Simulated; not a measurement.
# 1T-GeS2 bilayer (AA) in a perpendicular field, part 3 of 4

Aim: how the 1T-GeS2 bilayer (AA) screens a field along its normal, and what the field does to its bands. A positive field points along +c.

Plane-wave DFT, PBEsol-D3(BJ), built-in PAW (the session's first sound run).

So far, gap along the path (eV): step 3 (atoms held, field 0) 0.576; step 5 (field -0.03 V/Å) 0.575; step 6 (field 0.15 V/Å) 0.558; step 7 (field 0.25 V/Å) 0.530; step 8 (field -0.25 V/Å) 0.530.

## 9. Response, atoms held

This step: plane-wave DFT, PBEsol-D3(BJ), built-in PAW; response to a field along the normal, atoms held.

The dipoles give the slope, and the difference of two potentials shows where the field is screened.

This step gave:

| Quantity | Value |
| --- | --- |
| equivalent conductor thickness p/(ε₀AE) | 9.717 Å |
| distance between the outer atoms | 8.299 Å |

Table of dipole of the cell by applied field:

```
applied field (V/Å)  dipole of the cell (e·Å)
             -0.250                    -0.132
             -0.030                   -0.0159
              0.000                         0
              0.030                    0.0159
              0.150                    0.0794
              0.250                     0.132
```

Local field over the applied field, running mean. From the potentials at -0.03 and 0.03 V/Å; running mean over 2.5 Å. Local field over applied field against z:

z (Å), local field over applied field and a bar:
```
      4.5      0.999 ##############################
      5.0      0.997 ##############################
      5.5      0.991 ##############################
      6.0      0.974 #############################
      6.5      0.927 ############################
      7.0      0.827 #########################
      7.5      0.672 ####################
      8.0      0.493 ##############
      8.5      0.312 ########
      9.0      0.171 ####
      9.5      0.091 ##
     10.0      0.054 
     10.5      0.042 
     11.0      0.057 
     11.5      0.078 #
     12.0      0.109 ##
     12.5      0.149 ###
     13.0      0.173 ####
     13.5      0.166 ####
     14.0      0.133 ###
     14.5      0.095 ##
     15.0      0.069 #
     15.5      0.049 
     16.0      0.043 
     16.5      0.066 #
     17.0      0.117 ##
     17.5      0.220 ######
     18.0      0.382 ###########
     18.5      0.567 ################
     19.0      0.739 ######################
     19.5      0.875 ##########################
     20.0      0.952 ############################
     20.5      0.983 #############################
     21.0      0.995 ##############################
     21.5      0.998 ##############################
     22.0      1.000 ##############################
```

Electrons, planar mean, per unit field. The induced electron density by z:

```
z (Å)  induced electron density (e/Å³ per V/Å)
  4.5                                   3.0e-6
  5.0                                   1.0e-5
  5.5                                   3.5e-5
  6.0                                   1.1e-4
  6.5                                   3.4e-4
  7.0                                   9.7e-4
  7.5                                  0.00232
  8.0                                  0.00362
  8.5                                  0.00233
  9.0                                  0.00111
  9.5                                   1.1e-4
 10.0                                 -0.00107
 10.5                                   2.6e-4
 11.0                                  0.00106
 11.5                                  -6.4e-4
 12.0                                  -7.8e-4
 12.5                                 -0.00123
 13.0                                  -4.8e-4
 13.5                                   9.9e-4
 14.0                                  0.00104
 14.5                                   8.4e-4
 15.0                                  -1.2e-5
 15.5                                 -0.00114
 16.0                                   3.2e-4
 16.5                                  0.00103
 17.0                                  -8.2e-4
 17.5                                 -0.00125
 18.0                                 -0.00319
 18.5                                 -0.00326
 19.0                                 -0.00168
 19.5                                  -6.5e-4
 20.0                                  -2.2e-4
 20.5                                  -7.1e-5
 21.0                                  -2.2e-5
 21.5                                  -6.3e-6
 22.0                                  -1.8e-6
```

The smaller of the gaps on the path and on the k-mesh, counted as 0 under 0.03 eV. Table of gap by applied field:

```
applied field (V/Å)  gap (eV)
             -0.250     0.530
             -0.030     0.576
              0.000     0.576
              0.030     0.576
              0.150     0.558
              0.250     0.530
```

By hand: between -0.03 and 0.03 V/Å the dipole changes by 0.03177 e·Å, a slope of 0.5295 e·Å²/V. A perfect conductor of thickness t has p = ε₀AEt, so t = 180.95 × 0.5295 / 9.860 = 9.72 Å (e/ε₀ = 180.95 V·Å, A in Å²).

The induced dipole is that of a conductor 9.72 Å thick.

## 10. Field on, atoms free, field 0.1 V/Å

This step: plane-wave DFT, PBEsol-D3(BJ), built-in PAW.

Now the atoms may follow the field. A weak field makes forces of meV/Å to tens of meV/Å, so the force tolerance is set well below the usual one.

Contents of input.yaml:

```yaml
crystal:
  lattice:
    - [3.3741769539, 0.0, 0.0]
    - [-1.6870884769, 2.9221229589, 0.0]
    - [0.0, 0.0, 26.2986146034]
  atoms:
    - { symbol: S, position: [0.6666666667, 0.3333333333, 0.3422233504] }
    - { symbol: Ge, position: [0.0, 0.0, 0.3951582477] }
    - { symbol: S, position: [0.3333333333, 0.6666666667, 0.4480504111] }
    - { symbol: S, position: [0.6666666667, 0.3333333333, 0.5519495889] }
    - { symbol: Ge, position: [0.0, 0.0, 0.6048417523] }
    - { symbol: S, position: [0.3333333333, 0.6666666667, 0.6577766496] }
kpoints:
  mp_grid: { grid: [12, 12, 1] }
hamiltonian:
  xc: pbesol
  dispersion: d3bj
scf:
  occupations: { method: fermi_dirac, width: 0.02585 }
  convergence: { dr2_threshold: 1.0e-10 }
efield:
  axis: 3
  dipole_correction: true
  ramp_position: 0.97
  ramp_width: 0.06
  amplitude: 0.1
relax:
  f_tol: 0.001
  max_steps: 60
output:
  write_potential: true
  write_density: true
  volumetric_format: npy
```

The run is started by

```console
$ dft run input.yaml --threads 4 --pin off --max-ram 6144MiB --backend cpu --events-out ev --progress --plain --runs-dir out
```

Numbers of over 12 decimals in the logs are rounded to 6 here.

The program printed:

```text
[...]
Crystal: 6 atoms, lattice volume = 259.298 Å³
Basis set: ecut = 420 eV, 5103 PW (Γ), exchange–correlation on 48×48×360 points (8 copies of the dense FFT grid, shifted against one another)
Bands: 32, of which v1, the nominal top of the filled ones, is band 26 counted from 1 (25 counted from 0)
Symmetry: 6 space group operations
k-points: 19 of 144 (time reversal used)
[...]
SCF iter   1: F=—  HF=-12050.040193 eV  |F-HF|=—  |Δ(HF+E_count)|=         —  Δρ=2.77e-2  dr2=1.87e0  ethr=3.10e-3  p=0.057 e·Å  D=3.96e-2 V/Å  ΔV_dip=-1.04 eV  dr2_dipole=3.92e-4  V_vac-E_F(+/−)=7.30/5.95 eV  ⟨swp⟩=10.3  Hψ=3423  notcnv=0
[...]
SCF iter  18: F=-12049.493061 eV  HF=-12049.493061 eV  |F-HF|=2.36e-11  |Δ(HF+E_count)|=  1.82e-11  Δρ=7.20e-8  dr2=3.53e-11  ethr=1.00e-12  p=0.053 e·Å  D=3.69e-2 V/Å  ΔV_dip=-0.97 eV  dr2_dipole=7.60e-13  V_vac-E_F(+/−)=6.66/5.24 eV  ⟨swp⟩=7.0  Hψ=3103  notcnv=0
SCF 1 converged in 18 iterations: F = -12049.493061 eV  dr2 = 3.53e-11
[...]
relax step   1: F+E_penalty+E_count = -12049.49306129 eV  Δ(F+E_penalty+E_count) = +0.000e0 eV  max|allowed force component| = 2.604e-2 eV/Å  Δτ_max = 0.0000 Å  (18 SCF iters, accepted)
[...]
SCF iter  11: F=-12049.493080 eV  HF=-12049.493080 eV  |F-HF|=3.64e-11  |Δ(HF+E_count)|=  1.09e-11  Δρ=6.70e-8  dr2=3.41e-11  ethr=1.00e-12  p=0.054 e·Å  D=3.74e-2 V/Å  ΔV_dip=-0.98 eV  dr2_dipole=8.58e-13  V_vac-E_F(+/−)=6.65/5.25 eV  ⟨swp⟩=7.0  Hψ=3025  notcnv=0
SCF 2 converged in 11 iterations: F = -12049.493080 eV  dr2 = 3.41e-11
relax step   2: F+E_penalty+E_count = -12049.49308000 eV  Δ(F+E_penalty+E_count) = -1.870e-5 eV  max|allowed force component| = 4.860e-3 eV/Å  Δτ_max = 0.0071 Å  (11 SCF iters, accepted)
SCF iter   1: F=—  HF=-12049.493277 eV  |F-HF|=—  |Δ(HF+E_count)|=         —  Δρ=2.75e-4  dr2=9.26e-5  ethr=2.08e-6  p=0.054 e·Å  D=3.74e-2 V/Å  ΔV_dip=-0.98 eV  dr2_dipole=3.45e-9  V_vac-E_F(+/−)=6.65/5.25 eV  ⟨swp⟩=2.3  Hψ=1311  notcnv=0  defer=30
[...]
SCF iter  10: F=-12049.493097 eV  HF=-12049.493097 eV  |F-HF|=1.82e-11  |Δ(HF+E_count)|=    0.00e0  Δρ=8.90e-8  dr2=1.56e-11  ethr=1.00e-12  p=0.054 e·Å  D=3.74e-2 V/Å  ΔV_dip=-0.98 eV  dr2_dipole=2.46e-14  V_vac-E_F(+/−)=6.65/5.25 eV  ⟨swp⟩=7.2  Hψ=3211  notcnv=0
SCF 3 converged in 10 iterations: F = -12049.493097 eV  dr2 = 1.56e-11
relax step   3: F+E_penalty+E_count = -12049.49309659 eV  Δ(F+E_penalty+E_count) = -1.659e-5 eV  max|allowed force component| = 1.349e-3 eV/Å  Δτ_max = 0.0039 Å  (10 SCF iters, accepted)
SCF iter   1: F=—  HF=-12049.493213 eV  |F-HF|=—  |Δ(HF+E_count)|=         —  Δρ=1.38e-5  dr2=3.44e-7  ethr=4.44e-9  p=0.054 e·Å  D=3.74e-2 V/Å  ΔV_dip=-0.98 eV  dr2_dipole=4.57e-8  V_vac-E_F(+/−)=6.65/5.25 eV  ⟨swp⟩=2.0  Hψ=1216  notcnv=0  defer=30
[...]
SCF iter   7: F=-12049.493097 eV  HF=-12049.493097 eV  |F-HF|=3.64e-11  |Δ(HF+E_count)|=  1.64e-11  Δρ=1.28e-7  dr2=3.25e-11  ethr=1.00e-12  p=0.054 e·Å  D=3.74e-2 V/Å  ΔV_dip=-0.98 eV  dr2_dipole=2.52e-14  V_vac-E_F(+/−)=6.65/5.25 eV  ⟨swp⟩=8.0  Hψ=3595  notcnv=0
SCF 4 converged in 7 iterations: F = -12049.493097 eV  dr2 = 3.25e-11
relax step   4: F+E_penalty+E_count = -12049.49309671 eV  Δ(F+E_penalty+E_count) = -1.213e-7 eV  max|allowed force component| = 1.712e-4 eV/Å  Δτ_max = 0.0002 Å  (7 SCF iters, accepted)
[...]
the band table was solved once a step of the walk had ended and its energy, with any forces and stress, was formed, with the checks that follow a solve (3321 applications of the Hamiltonian). They found nothing against the state; the energy, forces and stress were not computed again (output.eigenvalues in the input reference)
[...]
SCF converged after 7 iterations
Free energy (F): -12049.493097 eV
[...]
Internal energy: -12049.493096 eV  (E = F + TS)
E sigma→0 (E₀):  -12049.493096 eV
Entropy (-TS):   -0.000001 eV (-0.000 meV/atom)
Fermi energy:    -0.121463 eV
Dipole field:    D = 0.037369 V/Å  (p = 0.053549 e·Å, saw-weighted, corrected)
Work function:   not extracted (applied field tilts the vacuum); planar V_es + V_field profile in the machine report
[...]
--- Forces (eV/Å), atoms counted from 1 ---
  atom   1  S     -0.00000000     0.00000000     0.00000602
  atom   2  Ge     0.00000000    -0.00000000     0.00011933
  atom   3  S     -0.00000000    -0.00000000    -0.00012481
  atom   4  S      0.00000000     0.00000000    -0.00007638
  atom   5  Ge     0.00000000     0.00000000     0.00017086
  atom   6  S      0.00000000    -0.00000000    -0.00009679
  max |Σ_I F_I| component: 1.77e-6 eV/Å
--- Band table (eV; the first three rows and the last of 19) ---
  k-point 0: bands = [... 22 lower, -0.7253, -0.7253, -0.6263, -0.6263, 1.8717, 2.5085, 3.5470, 3.6165, ... 2 higher]
  k-point 1: bands = [... 22 lower, -1.0300, -0.8741, -0.5789, -0.4637, 2.3270, 2.6072, 3.9596, 4.0511, ... 2 higher]
  k-point 2: bands = [... 22 lower, -1.8920, -0.9071, -0.5829, -0.4197, 2.1320, 2.4447, 4.2540, 4.6000, ... 2 higher]
  k-point 18: bands = [... 22 lower, -2.0398, -2.0378, -1.2529, -1.2396, 1.1502, 1.9625, 5.0598, 5.0735, ... 2 higher]
--- Relaxed structure (4 steps of the walk, 4 accepted, 0 SCFs on fresh bases) ---
  F+E_penalty+E_count = -12049.49309671 eV   max|allowed force component| = 1.712e-4 eV/Å
  atoms:
    - { symbol: S, position: [0.666667, 0.333333, 0.342116] }
    - { symbol: Ge, position: [0, 0, 0.395099] }
    - { symbol: S, position: [0.333333, 0.666667, 0.447951] }
    - { symbol: S, position: [0.666667, 0.333333, 0.552024] }
    - { symbol: Ge, position: [0, 0, 0.604961] }
    - { symbol: S, position: [0.333333, 0.666667, 0.657850] }
```

The job ended after 15 s (4 threads of Arm Neoverse V2, shared host; peak memory 0.54 GiB).

Hardly anything moved in the relaxation; the energy changed by under 0.2 meV an atom.

This step gave:

| Property | Result |
| --- | --- |
| dipole along the normal | 0.05355 e·Å |

The relaxation took 4 steps and lowered the energy by 3.5e-5 eV; the largest force on the free atoms ends at 1.7e-4 eV/Å.

The dipole is 0.0535 e·Å, and the gap on the mesh 0.574 eV.

## 11. Field on, atoms free, field -0.1 V/Å

The opposite sign, again from the field-free geometry; the difference of the two cancels what relaxes without a field.

Changes to input.yaml since step 10:

```diff
@@ -25,3 +25,3 @@
   ramp_width: 0.06
-  amplitude: 0.1
+  amplitude: -0.1
 relax:
```

The program printed:

```text
[...]
Crystal: 6 atoms, lattice volume = 259.298 Å³
Basis set: ecut = 420 eV, 5103 PW (Γ), exchange–correlation on 48×48×360 points (8 copies of the dense FFT grid, shifted against one another)
Bands: 32, of which v1, the nominal top of the filled ones, is band 26 counted from 1 (25 counted from 0)
Symmetry: 6 space group operations
k-points: 19 of 144 (time reversal used)
[...]
F+E_penalty+E_count = -12049.49309671 eV   max|allowed force component| = 1.701e-4 eV/Å
  atoms:
    - { symbol: S, position: [0.666667, 0.333333, 0.342150] }
    - { symbol: Ge, position: [0, 0, 0.395039] }
    - { symbol: S, position: [0.333333, 0.666667, 0.447976] }
    - { symbol: S, position: [0.666667, 0.333333, 0.552049] }
    - { symbol: Ge, position: [0, 0, 0.604901] }
    - { symbol: S, position: [0.333333, 0.666667, 0.657884] }
[key lines of the parts left out:]
SCF converged after 7 iterations
Free energy (F): -12049.493097 eV
Fermi energy:    -0.121462 eV
Dipole field:    D = -0.037369 V/Å  (p = -0.053549 e·Å, saw-weighted, corrected)
```

Run time: 14 s. Hardware: 4 threads; peak memory 0.54 GiB.

Hardly anything moved in the relaxation; the energy changed by under 0.2 meV an atom.

This step gave:

```yaml
dipole_along_the_normal: -0.05355 e·Å
```

The relaxation took 4 steps and lowered the energy by 3.5e-5 eV; the largest force on the free atoms ends at 1.7e-4 eV/Å.

The dipole is -0.0535 e·Å, and the gap on the mesh 0.574 eV.

## 12. Response, atoms relaxed

This step: plane-wave DFT, PBEsol-D3(BJ), built-in PAW; response to a field along the normal, atoms relaxed.

The same analysis on the two relaxed runs holds the ionic part too; their mesh is coarser, so small differences from the held value can come from that.

Numbers from this step:

```
equivalent conductor thickness p/(ε₀AE) : 9.828 Å
distance between the outer atoms        : 8.303 Å
```

The dipole of the cell by applied field:

```
applied field (V/Å)  dipole of the cell (e·Å)
            -0.1000                   -0.0535
             0.1000                    0.0535
```

Local field over the applied field, running mean. From the potentials at -0.1 and 0.1 V/Å; running mean over 2.5 Å. Table of local field over applied field by z:

```
z (Å)  local field over applied field
    5                           0.997
    6                           0.973
    7                           0.806
    8                           0.527
    9                           0.183
   10                         -0.0276
   11                         -0.0237
   12                           0.145
   13                           0.196
   14                           0.192
   15                          0.0247
   16                         -0.0300
   17                          0.0948
   18                           0.449
   19                           0.723
   20                           0.949
   21                           0.995
   22                           1.000
```

The induced electron density oscillates, so the rows of the table below give means over windows of 2.48 Å about each position, cut where the curve ends. Its maxima inside the range that stand out by 2 % of the span (Å: e/Å³ per V/Å): 8.2: 0.00519, 10.7: 0.0340, 13.7: 0.00248, 16.1: 0.0349. Its minima: 10.2: -0.0349, 12.6: -0.00248, 15.6: -0.0340, 18.1: -0.00519.

Electrons, planar mean, per unit field. Table of induced electron density by z; means over each step:

```
z (Å)  induced electron density (e/Å³ per V/Å)
 5.33                                   7.3e-5
 7.81                                  0.00252
10.29                                  -1.4e-4
12.77                                  -1.9e-4
15.25                                  -6.3e-4
17.73                                 -0.00125
20.21                                  -3.8e-4
```

The induced dipole is that of a conductor 9.83 Å thick.

## 13. With spin-orbit coupling, k-mesh 12×12×1

This step: plane-wave DFT, PBE, fully relativistic PAW with spin-orbit coupling.

Heavy atoms split their bands by spin-orbit coupling, so this run uses fully relativistic files and two-component states.

input.yaml, the sections that differ from step 11:

```yaml
kpoints:
  mp_grid: { grid: [12, 12, 1] }
  band_path:
    path: [[0, 0, 0], [0.5, 0, 0], [0.33333333, 0.33333333, 0], [0, 0, 0]]
    npoints: 16
hamiltonian:
  xc: pbe
  pseudopotentials: { kind: paw_fr }
magnetization:
  noncollinear: true
  spin_orbit: true
scf:
  occupations: { method: fermi_dirac, width: 0.02585 }
  convergence: { dr2_threshold: 1.0e-09 }
efield:
  axis: 3
  dipole_correction: true
  ramp_position: 0.97
  ramp_width: 0.06
  amplitude: 0
# crystal, output: as in step 11
# relax: removed
```

The program printed:

```text
[...]
non-collinear run that drives no moment, with spin-orbit: no starting moment large enough to seed its density (crystal.atoms[].spin), no starting occupations that ask for one, no magnetisation constraint and no magnetic field, so the semilocal B_xc is pinned to zero
Crystal: 6 atoms, lattice volume = 259.298 Å³
Basis set: ecut = 420 eV, 5103 PW (Γ)
Bands: 64, of which v1, the nominal top of the filled ones, is band 52 counted from 1 (51 counted from 0)
Symmetry: 6 space group operations + 6 with time reversal
k-points: 19 of 144 (time reversal used)
Projection manifold: j_resolved (fully-relativistic pseudo-atomic orbitals)
[...]
SCF iter   1: F=—  HF=-12200.031936 eV  |F-HF|=—  |Δ(HF+E_count)|=         —  Δρ=2.93e-2  dr2=2.23e0  dr2_m=0.00e0 (ungated)  ethr=3.10e-3  |M|=0.00e0 ∫|m|=0.00e0 μB  |m|>n=0.0e0 m-floor=0.0e0 τ_xc=0.0e0  β_m=0.30  p=0.000 e·Å  D=2.01e-14 V/Å  ΔV_dip=-0.00 eV  dr2_dipole=2.04e-7  V_vac-E_F(+/−)=6.60/6.60 eV  ⟨swp⟩=8.6  Hψ=6375  notcnv=0
[...]
SCF iter  14: F=-12199.446228 eV  HF=-12199.446228 eV  |F-HF|=2.73e-10  |Δ(HF+E_count)|=   2.46e-9  Δρ=4.78e-7  dr2=3.95e-10  dr2_m=0.00e0 (ungated)  ethr=1.92e-12  |M|=0.00e0 ∫|m|=0.00e0 μB  |m|>n=0.0e0 m-floor=0.0e0 τ_xc=0.0e0  p=-0.000 e·Å  D=-1.22e-7 V/Å  ΔV_dip=0.00 eV  dr2_dipole=8.81e-13  V_vac-E_F(+/−)=5.93/5.93 eV  ⟨swp⟩=12.6  Hψ=5715  notcnv=0
SCF 1 converged in 14 iterations: F = -12199.446228 eV  dr2 = 3.95e-10
[...]
SCF converged after 14 iterations
Magnetization: |M| = 0.0000 μB,  M = (+0.0000, +0.0000, +0.0000) μB
Absolute magnetization: 0.0000 μB (∫|m|)
  site 0: m = (+0.0000, +0.0000, +0.0000) μB, |m| = 0.0000 μB  (R = 0.99 Å)
  site 1: m = (+0.0000, +0.0000, +0.0000) μB, |m| = 0.0000 μB  (R = 0.99 Å)
  site 2: m = (+0.0000, +0.0000, +0.0000) μB, |m| = 0.0000 μB  (R = 0.99 Å)
  site 3: m = (+0.0000, +0.0000, +0.0000) μB, |m| = 0.0000 μB  (R = 0.99 Å)
  site 4: m = (+0.0000, +0.0000, +0.0000) μB, |m| = 0.0000 μB  (R = 0.99 Å)
  site 5: m = (+0.0000, +0.0000, +0.0000) μB, |m| = 0.0000 μB  (R = 0.99 Å)
Free energy (F): -12199.446228 eV
[...]
Internal energy: -12199.446228 eV  (E = F + TS)
E sigma→0 (E₀):  -12199.446228 eV
Entropy (-TS):   -0.000000 eV (-0.000 meV/atom)
Fermi energy:    -0.052890 eV
Dipole field:    D = 0.000001 V/Å  (p = 0.000001 e·Å, saw-weighted, corrected)
Work function:   Φ+ = 5.9289 eV   Φ− = 5.9289 eV
[...]
--- Band table (eV; the first three rows and the last of 19) ---
  k-point 0: bands = [... 48 lower, -0.6351, -0.6351, -0.5754, -0.5754, 1.9723, 1.9723, 2.5962, 2.5962, ... 8 higher]
  k-point 1: bands = [... 48 lower, -0.5446, -0.5446, -0.4428, -0.4428, 2.4095, 2.4095, 2.6800, 2.6800, ... 8 higher]
  k-point 2: bands = [... 48 lower, -0.5508, -0.5508, -0.3972, -0.3972, 2.2178, 2.2178, 2.5217, 2.5217, ... 8 higher]
  k-point 18: bands = [... 48 lower, -1.2132, -1.2132, -1.1973, -1.1973, 1.2499, 1.2499, 2.0369, 2.0369, ... 8 higher]
```

Wall time 83 s (4 threads); peak memory 1.8 GiB; 5.5 min of CPU time.

Numbers from this step:

- dipole along the normal: 1.41e-6 e·Å
- gap along the path: 0.6614 eV
- smallest direct gap along the path: 1.103 eV
- ionisation energy, upper face: 6.268 eV
- electron affinity, upper face: 5.607 eV
- gap, the smaller of path and mesh: 0.6614 eV

The electronic bands at the labelled points (eV, zero at the Fermi level of the run, which the smearing sets inside the gap):

```
  point  band 49  band 50  band 51  band 52  band 53  band 54  band 55  band 56
      Γ    -0.58    -0.58    -0.52    -0.52     2.03     2.03     2.65     2.65
halfway    -0.65    -0.65    -0.45    -0.45     1.54     1.54     1.93     1.93
      M    -1.03    -1.03    -0.78    -0.78     0.32     0.32     0.55     0.55
halfway    -1.34    -1.34    -1.05    -1.05     1.37     1.37     1.51     1.51
      K    -1.16    -1.16    -1.14    -1.14     1.30     1.30     2.09     2.09
halfway    -1.18    -1.18    -0.60    -0.60     2.23     2.23     2.28     2.28
      Γ    -0.58    -0.58    -0.52    -0.52     2.03     2.03     2.65     2.65
```

The gap is 0.66 eV, with the valence edge 6.27 eV and the conduction edge 5.61 eV under the upper vacuum level.

(Part 3 of 4 ends here.)

[Logs are printed without paths, hosts, clocks, repeated set-up lines and the standing remarks that a program may print on its own settings, such as how far it seeks lower states.]

[Hosts, paths, dates, database ids (printed as entryN), source tags and the programs' standing remarks are cut or masked in the printed files.]

[Maps of the electrostatic potential energy from the program leave out the sawtooth potential of an applied field or a dipole correction, so their vacuum need not be flat; planar profiles and work functions include it.]
